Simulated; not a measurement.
# The 2H-MoSSe bilayer (2H stacking) under a gate, part 2 of 4

Wanted: Fermi level and gate voltage of the 2H-MoSSe bilayer (2H stacking) as it is charged.

Plane-wave DFT, PBE-D3(BJ), built-in PAW.

So far. Step 2 (Relaxation): The lattice constant a goes from 3.250 to 3.214 Å.

## (3) Gated layer, added electrons 0, start network

The slab is cut off from its images along the normal. A charged sheet stands for each gate, the layer takes the opposite charge, and a barrier ahead of the sheet keeps electrons from leaking to it. The uncharged case sets the zero; a dense mesh is needed because few carriers fill a small part of the zone.

The cell differs from the one that the last finished run ended in (c 50.636 → 49.258 Å).

input.yaml

```yaml
crystal:
  lattice:
    - [3.2142292138, 0.0, 0.0]
    - [-1.6071146069, 2.7836041527, 0.0]
    - [0.0, 0.0, 49.2580171783]
  atoms:
    - { symbol: Se, position: [0.3333333333, 0.6666666667, 0.4039951492] }
    - { symbol: Mo, position: [0.0, 0.0, 0.4387014345] }
    - { symbol: S, position: [0.3333333333, 0.6666666667, 0.4698194022] }
    - { symbol: Se, position: [0.0, 0.0, 0.5301673741] }
    - { symbol: Mo, position: [0.3333333333, 0.6666666667, 0.5648624735] }
    - { symbol: S, position: [0.0, 0.0, 0.5960048508] }
  periodic: [true, true, false]
  symmetry: { detect: true }
kpoints:
  mp_grid: { grid: [54, 54, 1] }
  band_path:
    path: [[0, 0, 0], [0.5, 0, 0], [0.33333333, 0.33333333, 0], [0, 0, 0]]
    npoints: 16
hamiltonian:
  xc: pbe
  dispersion: d3bj
scf:
  occupations: { method: fermi_dirac, width: 0.02585 }
  convergence: { dr2_threshold: 1.0e-10 }
output:
  forces: true
  eigenvalues: true
  dos: { projected: true, e_range: [-3, 3], de: 0.01 }
  write_potential: true
  write_density: true
  volumetric_format: npy
  elf: true
external_charges:
  - { charge: 0, barrier: 10, axis: 3, height: 32.858, sigma: 0.25 }
```

The run is started by

```bash
$ dft run input.yaml --threads 4 --pin off --max-ram 16384MiB --backend cpu --events-out ev --progress --plain --runs-dir out
```

Numbers of over 12 decimals in the logs are rounded to 6 here.

The program printed:

```text
[...]
Crystal: 6 atoms, lattice volume = 440.718 Å³
Basis set: ecut = 420 eV, 8769 PW (Γ), exchange–correlation on 48×48×720 points (8 copies of the dense FFT grid, shifted against one another)
Bands: 44, of which v1, the nominal top of the filled ones, is band 36 counted from 1 (35 counted from 0)
Symmetry: 6 space group operations
[...]
k-points: 271 of 2916 (time reversal used)
[...]
SCF iter   1: F=—  HF=-22661.270343 eV  |F-HF|=—  |Δ(HF+E_count)|=         —  Δρ=3.34e-3  dr2=2.36e-1  ethr=1.77e-3  ⟨swp⟩=17.5  Hψ=86645  notcnv=0  defer=34
[...]
SCF iter  16: F=-22661.263490 eV  HF=-22661.263490 eV  |F-HF|=4.37e-10  |Δ(HF+E_count)|=  3.35e-10  Δρ=4.25e-8  dr2=2.19e-11  ethr=1.00e-12  ⟨swp⟩=21.4  Hψ=89371  notcnv=0
SCF 1 converged in 16 iterations: F = -22661.263490 eV  dr2 = 2.19e-11
[...]
NSCF: frozen V_eff on 49 k-points
WARN: The output density's exchange-correlation potential varies sharply where the density is thin. Do not read a vacuum level from v_tot or v_xc, or from such a field of the output density. On a cell that repeats whose density bears no net charge and no dipole along the vacuum's axis use v_es (v_loc + v_h of the components); under efield.dipole_correction with no amplitude use v_es + v_field, which holds any externa [...]
SCF converged after 16 iterations
Free energy (F): -22661.263490 eV
[...]
Internal energy: -22661.263490 eV  (E = F + TS)
E sigma→0 (E₀):  -22661.263490 eV
Fermi energy:    -4.716345 eV
[...]
--- Forces (eV/Å), atoms and charges each counted from 1 ---
  atom   1  Se    -0.00000000    -0.00000000     0.00203462
  atom   2  Mo    -0.00000000     0.00000000    -0.00141768
  atom   3  S      0.00000000    -0.00000000    -0.00089895
  atom   4  Se     0.00000000     0.00000000     0.00180947
  atom   5  Mo     0.00000000     0.00000000    -0.00194791
  atom   6  S      0.00000000     0.00000000    -0.00383767
  external charge   1     0.00000000     0.00000000     0.00425795
  max |Σ_I F_I| component, the external charges' with the atoms': 1.69e-7 eV/Å
--- Band table (eV; the first three rows and the last of 271) ---
  k-point 0: bands = [... 32 lower, -6.4289, -6.4289, -5.7501, -5.1267, -3.0672, -3.0672, -2.7090, -2.7090, ... 4 higher]
  k-point 1: bands = [... 32 lower, -6.4365, -6.4303, -5.7463, -5.1326, -3.0751, -3.0607, -2.7330, -2.7143, ... 4 higher]
  k-point 2: bands = [... 32 lower, -6.4588, -6.4343, -5.7365, -5.1504, -3.0979, -3.0427, -2.8010, -2.7289, ... 4 higher]
  k-point 270: bands = [... 32 lower, -7.9150, -7.4234, -5.9410, -5.2988, -4.2505, -3.6064, -3.2579, -2.5584, ... 4 higher]
```

Run time: 4.8 min. Hardware: 4 threads of Arm Neoverse V1, shared host; peak memory 3.4 GiB.

In the SCF lines HF is the Harris–Foulkes energy and dr2 the Hartree energy of the density residual, in eV; the loop may stop once dr2 is under the threshold and the program's other checks hold. Hψ counts applications of the Hamiltonian.

This step gave:

```yaml
gap_along_the_path: 0.8701 eV
smallest_direct_gap_along_the_path: 1.048 eV
gap_the_smaller_of_path_and_mesh: 0.8616 eV
potential_beyond_the_upper_barrier_and_gate_less_the_barrier_from_the_fermi_level: 5.407 eV
```

Running mean over a fixed 2.6 Å (it still follows the layers) of the planar mean; beyond a gate it holds the 10 eV model barrier. The electron's electrostatic potential energy less the Fermi level by z:

```
z (Å)  electron's electrostatic potential energy less the Fermi level (eV)
    4                                                                 4.03
    5                                                                 4.03
    6                                                                 4.03
    7                                                                 4.03
    8                                                                 4.03
    9                                                                 4.03
   10                                                                 4.03
   11                                                                 4.03
   12                                                                 4.03
   13                                                                 4.03
   14                                                                 4.03
   15                                                                 4.03
   16                                                                 4.02
   17                                                                 3.96
   18                                                                 2.81
   19                                                                -1.00
   20                                                                -5.79
   21                                                                -11.0
   22                                                                -11.8
   23                                                                -7.32
   24                                                                -1.73
   25                                                               -0.523
   26                                                                -3.79
   27                                                                -9.97
   28                                                                -11.0
   29                                                                -8.42
   30                                                                -1.43
   31                                                                 3.53
   32                                                                 7.04
   33                                                                 11.0
   34                                                                 14.6
   35                                                                 15.4
   36                                                                 15.4
   37                                                                 15.4
   38                                                                 15.4
   39                                                                 15.4
   40                                                                 15.4
   41                                                                 15.4
   42                                                                 15.4
   43                                                                 15.4
   44                                                                 15.4
   45                                                                 15.4
```

The density of states has structure finer than the step of the table below, so its rows give means over 0.2 eV, whole bins alone (the curve runs from -3 to 2.32 eV). Peaks (eV: height): -2.53: 10.0, -1.80: 9.50, -1.72: 11.9, 1.35: 9.94, 1.62: 13.9, 1.92: 12.9, 1.96: 10.1.

Density of states against energy, zero at the Fermi level of the run, which the smearing sets inside the gap; means over each step:

```
energy (eV)  density of states (states/eV a cell)
       -2.8                                  5.89
       -2.6                                  5.12
       -2.4                                  5.53
       -2.2                                  6.10
       -2.0                                  4.45
       -1.8                                  7.17
       -1.6                                  3.35
       -1.4                                  2.89
       -1.2                                  4.09
       -1.0                                  3.53
       -0.8                                  1.88
       -0.6                                 0.804
       -0.4                                 0.172
       -0.2                                     0
        0.0                                     0
        0.2                                     0
        0.4                                 0.474
        0.6                                  2.85
        0.8                                  3.94
        1.0                                  3.36
        1.2                                  6.68
        1.4                                  6.99
        1.6                                  6.31
        1.8                                  6.14
        2.0                                  8.36
        2.2                                  4.47
```

Projected DOS per atom over height of the atomic layer and energy from the Fermi level. Layers: Se Mo S Se Mo S from below.

Values in states/eV, 22 rows by 6 columns, each cell a mean:
```
0.34 0.77 0.42 0.53 1.70 0.77
0.65 1.29 0.57 0.91 3.41 1.00
0.36 1.33 0.78 0.62 2.44 0.54
0.63 1.97 0.72 0.42 1.91 0.26
0.86 3.28 0.72 0.52 1.48 0.24
0.57 2.31 0.33 0.08 0.20 0.03
0.80 2.35 0.39 0.05 0.14 0.02
0.41 1.07 0.20 0.04 0.09 0.01
0.00 0.00 0.00 0.00 0.00 0.00
0.00 0.00 0.00 0.00 0.00 0.00
0.00 0.00 0.00 0.00 0.00 0.00
0.00 0.03 0.03 0.04 0.14 0.04
0.00 0.03 0.03 0.14 0.88 0.19
0.01 0.14 0.12 0.40 1.63 0.67
0.03 0.29 0.15 0.63 1.97 0.93
0.18 0.99 0.26 0.38 0.63 0.39
0.47 1.83 0.62 0.92 0.76 0.48
0.40 1.49 0.65 1.08 0.87 0.69
0.71 0.72 0.41 1.35 1.19 1.00
1.11 0.83 0.57 1.38 0.74 1.14
1.20 1.08 0.72 0.73 0.45 0.60
1.31 1.06 0.99 0.38 1.11 0.81
```
Columns: height of the atomic layer (Å) from 19.9 to 29.4 (not evenly spaced); rows upwards: energy from the Fermi level (eV) from -2.98 to 2.32.

The electronic bands at the labelled points (eV, zero at the Fermi level of the run, which the smearing sets inside the gap):

```
  point  band 33  band 34  band 35  band 36  band 37  band 38  band 39  band 40
      Γ    -1.71    -1.71    -1.03    -0.41     1.65     1.65     2.01     2.01
halfway    -2.09    -1.95    -1.79    -1.26     0.71     1.16     1.36     1.82
      M    -1.91    -1.88    -1.26    -1.22     0.98     1.36     1.62     2.04
halfway    -2.83    -2.49    -1.46    -0.81     0.85     1.47     1.68     1.97
      K    -3.20    -2.71    -1.22    -0.58     0.47     1.11     1.46     2.16
halfway    -2.33    -1.82    -1.75    -1.17     0.46     1.06     1.16     1.65
      Γ    -1.71    -1.71    -1.03    -0.41     1.65     1.65     2.01     2.01
```

ELF in the ca plane at fractional y = 0.667, with atoms of Se and S and Mo within 0.2 Å of it. It is the smooth field of the valence electrons, not physical close to the nuclei.

Ten even steps from '0' (0.00) to '9' (0.93), each cell a mean:
```
00000000000012333213321332100477776422357887
00000000000011233213321222100477776432357888
00000000001356777532224677520256765322236776
00000000024789877752247888971013443367533432
00000000146899634752257426993001222675752210
00000000147999624752257316993001122675752210
00000000125899867752248878972012342467633332
00000000002467777632225788730146664223235665
```
Columns run along c (16.0 Å, from fractional 0.29 to 0.62 of the cell), rows up along a (3.2 Å). Atoms in or near the plane, at fractional coordinates: Se at (0.40, 0.33), S at (0.47, 0.33), Mo at (0.56, 0.33).

Valence density in the ca plane at fractional y = 0.667, with atoms of Se and S and Mo within 0.2 Å of it. It is the smooth field of the valence electrons, not physical close to the nuclei.

Ten steps, logarithmic in the rise over the least value, from '0' (0 e/Å³) to '9' (28 e/Å³), each cell a mean:
```
00000000000000011112221110000012221111112221
00000000000000011112221110000012221111112221
00000000000001122111211221100011121122211111
00000000000012454221112333210000111345421110
00000000000013797421123323310000012466642100
00000000000014798421123323310000012566642100
00000000000012465321112333210000112355531100
00000000000001222211212222100001111223221111
```
Columns run along c (16.0 Å, from fractional 0.29 to 0.62 of the cell), rows up along a (3.2 Å). Atoms in or near the plane, at fractional coordinates: Se at (0.40, 0.33), S at (0.47, 0.33), Mo at (0.56, 0.33).

Electrostatic potential energy in the ca plane at fractional y = 0.667, with atoms of Se and S and Mo within 0.2 Å of it. With pseudopotentials it is smooth inside the atoms' cores, unlike the true potential.

Ten even steps from '0' (-49 eV) to '9' (-1 eV), each cell a mean:
```
99999999999999999999988755789999999876788888
99999999999999999999998755789999999866789899
99999999999999999987778777888889999988887667
99999999999999999865557888853358999999862014
99999999999999999756755898721227999999840000
99999999999999999757755898722217999999830000
99999999999999999855556888852248999999861002
99999999999999999986678877887789999988886557
```
Columns run along c (16.0 Å, from fractional 0.26 to 0.58 of the cell; values clipped at the 3rd and 97th percentile), rows up along a (3.2 Å). Atoms in or near the plane, at fractional coordinates: Se at (0.40, 0.33), S at (0.47, 0.33), Mo at (0.56, 0.33).

The gap, the smaller of path and mesh, is 0.862 eV.

## (4) Gated layer, added electrons 1×10¹³ per cm², start atoms

input.yaml, the sections that differ from step 3:

```yaml
total_charge: -0.008947
kpoints:
  mp_grid: { grid: [54, 54, 1] }
output:
  forces: true
  eigenvalues: true
  write_potential: true
  write_density: true
  volumetric_format: npy
external_charges:
  - { charge: 0, barrier: 10, axis: 3, height: 32.858, sigma: 0.25 }
  - { charge: 0.008947, axis: 3, height: 34.358, sigma: 0.5 }
# crystal, hamiltonian, scf: as in step 3
```

The program printed:

```text
[...]
Crystal: 6 atoms, lattice volume = 440.718 Å³
Basis set: ecut = 420 eV, 8769 PW (Γ), exchange–correlation on 48×48×720 points (8 copies of the dense FFT grid, shifted against one another)
Bands: 44, of which v1, the nominal top of the filled ones, is band 36 counted from 1 (35 counted from 0)
Symmetry: 6 space group operations
[...]
k-points: 271 of 2916 (time reversal used)
[...]
SCF iter   1: F=—  HF=-22663.723170 eV  |F-HF|=—  |Δ(HF+E_count)|=         —  Δρ=3.99e-2  dr2=1.08e1  ethr=3.10e-3  ⟨swp⟩=19.7  Hψ=88132  notcnv=0
[...]
SCF iter  19: F=-22661.304933 eV  HF=-22661.304933 eV  |F-HF|=8.69e-10  |Δ(HF+E_count)|=  3.35e-10  Δρ=6.81e-8  dr2=2.69e-11  ethr=1.00e-12  ⟨swp⟩=9.5  Hψ=67172  notcnv=0
SCF 1 converged in 19 iterations: F = -22661.304933 eV  dr2 = 2.69e-11
[...]
SCF converged after 19 iterations
Free energy (F): -22661.304933 eV
[...]
Internal energy: -22661.304061 eV  (E = F + TS)
E sigma→0 (E₀):  -22661.304497 eV
Entropy (-TS):   -0.000872 eV (-0.145 meV/atom)
Fermi energy:    -3.901401 eV
[...]
--- Forces (eV/Å), atoms and charges each counted from 1 ---
  atom   1  Se    -0.00000000    -0.00000000    -0.01154566
  atom   2  Mo    -0.00000000    -0.00000000     0.01588248
  atom   3  S      0.00000000    -0.00000000    -0.00440321
  atom   4  Se     0.00000000     0.00000000    -0.00889994
  atom   5  Mo     0.00000000     0.00000000     0.01432413
  atom   6  S      0.00000000     0.00000000    -0.00930979
  external charge   1     0.00000000     0.00000000     0.00476006
  external charge   2     0.00000000     0.00000000    -0.00080924
  max |Σ_I F_I| component, the external charges' with the atoms': 1.17e-6 eV/Å
--- Band table (eV; the first three rows and the last of 271) ---
  k-point 0: bands = [... 32 lower, -6.1288, -6.1288, -5.4058, -4.7968, -2.6511, -2.6511, -2.2872, -2.2872, ... 4 higher]
  k-point 1: bands = [... 32 lower, -6.1364, -6.1282, -5.4026, -4.8029, -2.6589, -2.6447, -2.3112, -2.2924, ... 4 higher]
  k-point 2: bands = [... 32 lower, -6.1586, -6.1264, -5.3941, -4.8214, -2.6815, -2.6271, -2.3793, -2.3066, ... 4 higher]
  k-point 270: bands = [... 32 lower, -7.5428, -7.1244, -5.5203, -4.9975, -3.8288, -3.3066, -2.8595, -2.1393, ... 4 higher]
```

It took 5.5 min on 4 threads; peak memory 3.3 GiB; 22 min of CPU time.

Numbers from this step:

```
energy at zero smearing                                                             : -22661.3045 eV
potential beyond the upper barrier and gate, less the barrier, from the Fermi level : 4.162 eV
```

Against the uncharged case this takes +1.24 V.

## (5) Gated layer, added electrons 3×10¹³ per cm², start atoms

input.yaml: that of step 4 with these lines changed.

```diff
@@ -14,3 +14,3 @@
   symmetry: { detect: true }
-total_charge: -0.008947
+total_charge: -0.026841
 kpoints:
@@ -31,2 +31,2 @@
   - { charge: 0, barrier: 10, axis: 3, height: 32.858, sigma: 0.25 }
-  - { charge: 0.008947, axis: 3, height: 34.358, sigma: 0.5 }
+  - { charge: 0.026841, axis: 3, height: 34.358, sigma: 0.5 }
```

The program printed:

```text
[...]
Crystal: 6 atoms, lattice volume = 440.718 Å³
Basis set: ecut = 420 eV, 8769 PW (Γ), exchange–correlation on 48×48×720 points (8 copies of the dense FFT grid, shifted against one another)
Bands: 44, of which v1, the nominal top of the filled ones, is band 36 counted from 1 (35 counted from 0)
Symmetry: 6 space group operations
[...]
k-points: 271 of 2916 (time reversal used)
[...]
--- Band table (eV; the first three rows and the last of 271) ---
  k-point 0: bands = [... 32 lower, -5.5141, -5.5141, -4.7365, -4.1103, -1.8403, -1.8403, -1.5095, -1.5095, ... 4 higher]
  k-point 1: bands = [... 32 lower, -5.5216, -5.5100, -4.7341, -4.1165, -1.8481, -1.8342, -1.5209, -1.5032, ... 4 higher]
  k-point 2: bands = [... 32 lower, -5.5437, -5.4989, -4.7278, -4.1355, -1.8703, -1.8173, -1.5637, -1.5431, ... 4 higher]
  k-point 270: bands = [... 32 lower, -6.7825, -6.5107, -4.7034, -4.3792, -3.0089, -2.6925, -2.0913, -1.4346, ... 4 higher]
[key lines of the parts left out:]
SCF converged after 16 iterations
Free energy (F): -22661.366302 eV
Fermi energy:    -3.084729 eV
```

Run time: 5 min. Hardware: 4 threads; peak memory 3.3 GiB; 20 min of CPU time.

Against the uncharged case this takes +2.90 V.

## (6) Gated layer, added electrons 6×10¹³ per cm², start atoms

input.yaml: that of step 5 with these lines changed.

```diff
@@ -14,3 +14,3 @@
   symmetry: { detect: true }
-total_charge: -0.026841
+total_charge: -0.053683
 kpoints:
@@ -31,2 +31,2 @@
   - { charge: 0, barrier: 10, axis: 3, height: 32.858, sigma: 0.25 }
-  - { charge: 0.026841, axis: 3, height: 34.358, sigma: 0.5 }
+  - { charge: 0.053683, axis: 3, height: 34.358, sigma: 0.5 }
```

The program printed:

```text
[...]
Crystal: 6 atoms, lattice volume = 440.718 Å³
Basis set: ecut = 420 eV, 8769 PW (Γ), exchange–correlation on 48×48×720 points (8 copies of the dense FFT grid, shifted against one another)
Bands: 44, of which v1, the nominal top of the filled ones, is band 36 counted from 1 (35 counted from 0)
Symmetry: 6 space group operations
[...]
k-points: 271 of 2916 (time reversal used)
[...]
--- Band table (eV; the first three rows and the last of 271) ---
  k-point 0: bands = [... 32 lower, -4.5480, -4.5480, -3.7536, -3.0495, -0.6854, -0.6854, -0.5670, -0.5670, ... 4 higher]
  k-point 1: bands = [... 32 lower, -4.5554, -4.5412, -3.7521, -3.0556, -0.6931, -0.6796, -0.5780, -0.5606, ... 4 higher]
  k-point 2: bands = [... 32 lower, -4.5772, -4.5207, -3.7480, -3.0742, -0.7150, -0.6637, -0.6092, -0.5427, ... 4 higher]
  k-point 270: bands = [... 32 lower, -5.6575, -5.5479, -3.5512, -3.4016, -1.8452, -1.7278, -1.0033, -0.4179, ... 4 higher]
[key lines of the parts left out:]
SCF converged after 15 iterations
Free energy (F): -22661.408578 eV
Fermi energy:    -1.955777 eV
```

The job ended after 4.8 min (4 threads; peak memory 3.3 GiB; 19 min of CPU time).

Against the uncharged case this takes +5.20 V.

(Part 2 of 4 ends here.)

[Logs are printed without paths, hosts, clocks, repeated set-up lines and the standing remarks that a program may print on its own settings, such as how far it seeks lower states.]

[Hosts, paths, dates, database ids (printed as entryN), source tags and the programs' standing remarks are cut or masked in the printed files.]

[Maps of the electrostatic potential energy from the program leave out the sawtooth potential of an applied field or a dipole correction, so their vacuum need not be flat; planar profiles and work functions include it.]

[The density of states shown here was stored with 400 of the rows of the run's finer table, so its peaks can read low, often by over a quarter, or be missed, and its means over a window can be off by a tenth or more.]
